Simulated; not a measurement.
# Calculated records

```xyz
3
Lattice="0.000 3.430 3.430 3.430 0.000 3.430 3.430 3.430 0.000" Properties=species:S:1:pos:R:3 pbc="T T T" subject="CdBr2 (model cell, started as fluorite): relaxing the cell for a phonon run" method="DFT PBEsol, scalar-relativistic, plane waves, norm-conserving pseudopotentials" program="unnamed code" settings_of_one_run="cutoff 1387.78 eV, 8×8×8 k-mesh, fixed occupations" cost="3 runs, 30 s in all on 4 threads of Arm Neoverse V2, shared host (the runs of this entry)" notes="The structure was built from a prototype and need not be the compound’s stable phase. The program’s warnings: metallic iterate. The starting cell was built on a prototype and not taken from a measurement, so the phase need not exist." space_group_after_relaxation_within_0p01_a="Fm-3m" lattice_constant_a="6.861 Å" lattice_constant_b="6.861 Å" lattice_constant_c="6.861 Å" volume_per_atom="26.9 Å³" gap_on_the_k_mesh="0.265 eV"
Cd    0.000    0.000    0.000
Br    1.715    1.715    1.715
Br    5.146    5.146    5.146
```

[Logs are printed without paths, hosts, clocks, repeated set-up lines and the standing remarks that a program may print on its own settings, such as how far it seeks lower states.]

[Hosts, paths, dates, database ids (printed as entryN), source tags and the programs' standing remarks are cut or masked in the printed files.]
